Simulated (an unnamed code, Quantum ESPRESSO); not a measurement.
# Ga1-xAlxN: band gap against composition

How far does the gap depart from the straight line between the end members?

Calculated with the unnamed code, r2SCAN, PAW files of the set soft_1, cutoff 600 eV, Fermi–Dirac smearing 0.02 eV, k-mesh 5×5×5, no spin polarisation, no spin-orbit coupling.

Each composition is one ordered cell of the wurtzite structure with 8 sites to fill (x is the share of Al on the Ga sites), chosen so that its near-neighbour pairs are as close to random as the cell allows, with cell and atoms relaxed. The cell at x = 0.125: a = 6.3457 Å, b = 6.3457 Å, c = 5.1613 Å, α = 90.00°, β = 90.00°, γ = 120.00°.

```csv
x,formula,space group,gap (eV)
0,GaN,P6_3mc,2.352
0.125,AlGa7N8,P3m1,2.640
0.25,AlGa3N4,Cmc2_1,2.927
0.375,Al3Ga5N8,Cm,3.187
0.5,AlGaN2,Cc,3.531
0.625,Al5Ga3N8,Cm,3.809
0.875,Al7GaN8,P3m1,4.485
1,AlN,P6_3mc,4.873
```

**Question.** Fit the trend and give the value at x = 0.75, a row left out above.

The law is y = (1 − x) y0 + x y1 − b x(1 − x). With w = x(1 − x) and δ the distance of each inner row from the straight line, b = −Σδw/Σw².

```
    x       w       δ
0.125  0.1094  −0.027
 0.25  0.1875  −0.055
0.375  0.2344  −0.110
  0.5  0.2500  −0.081
0.625  0.2344  −0.119
0.875  0.1094  −0.073
```

Σδw = −0.09534 and Σw² = 0.2314, so b = 0.412 eV. At x = 0.75 the law gives 4.166 eV. The run itself gives 4.165 eV, so the estimate misses by 0.001 eV; the fitted rows themselves lie up to 0.028 eV off the law.

One small ordered cell stands for each composition, so a random alloy may differ, and zone-edge valleys can fold onto Γ in it. Semilocal functionals give gaps that are too small, and the error differs from valley to valley, so the order of close valleys can be wrong too.

The same fit over all rows at other levels or in other programs gives b = 0.255 eV with PBEsol (unnamed code) and 0.258 eV with PBEsol (Quantum ESPRESSO, GBRV).

Wall times in the study that this comes from, which may hold more runs than are used here (16 atoms, k-mesh 5×5×5), on shared hosts:

| program | run | level | formula | cutoff | hardware | runs | wall time |
| --- | --- | --- | --- | --- | --- | --- | --- |
| unnamed code | cell relaxation and bands | r2SCAN | various | 600 eV | 4 threads of Arm Neoverse V1 | 4 | 51 s to 3.4 min each |
| unnamed code | cell relaxation and bands | r2SCAN | various | 600 eV | 4 threads of Arm Neoverse V2 | 5 | 68 s to 3.7 min each |
| unnamed code | cell relaxation and bands | PBEsol | various | 600 eV | 4 threads of Arm Neoverse V1 | 4 | 71 s to 2.9 min each |
| unnamed code | cell relaxation and bands | PBEsol | AlGa3N4 | 600 eV | 4 threads of AMD EPYC 7B13 (Zen 3) | 1 | 99 s |
| unnamed code | cell relaxation and bands | PBEsol | AlGaN2 | 600 eV | 4 threads of Intel Xeon Platinum 8581C at 2.10GHz (Emerald Rapids) | 1 | 67 s |
| unnamed code | cell relaxation and bands | PBEsol | Al5Ga3N8 | 600 eV | 4 threads of AMD EPYC 9B14 (Zen 4) | 1 | 69 s |
| unnamed code | cell relaxation and bands | PBEsol | Al7GaN8; AlN | 600 eV | 4 threads of Arm Neoverse V2 | 2 | 24 to 44 s each |

[Logs are printed without paths, hosts, clocks, repeated set-up lines and the standing remarks that a program may print on its own settings, such as how far it seeks lower states.]

[This study's Quantum ESPRESSO runs used version 7.5.]
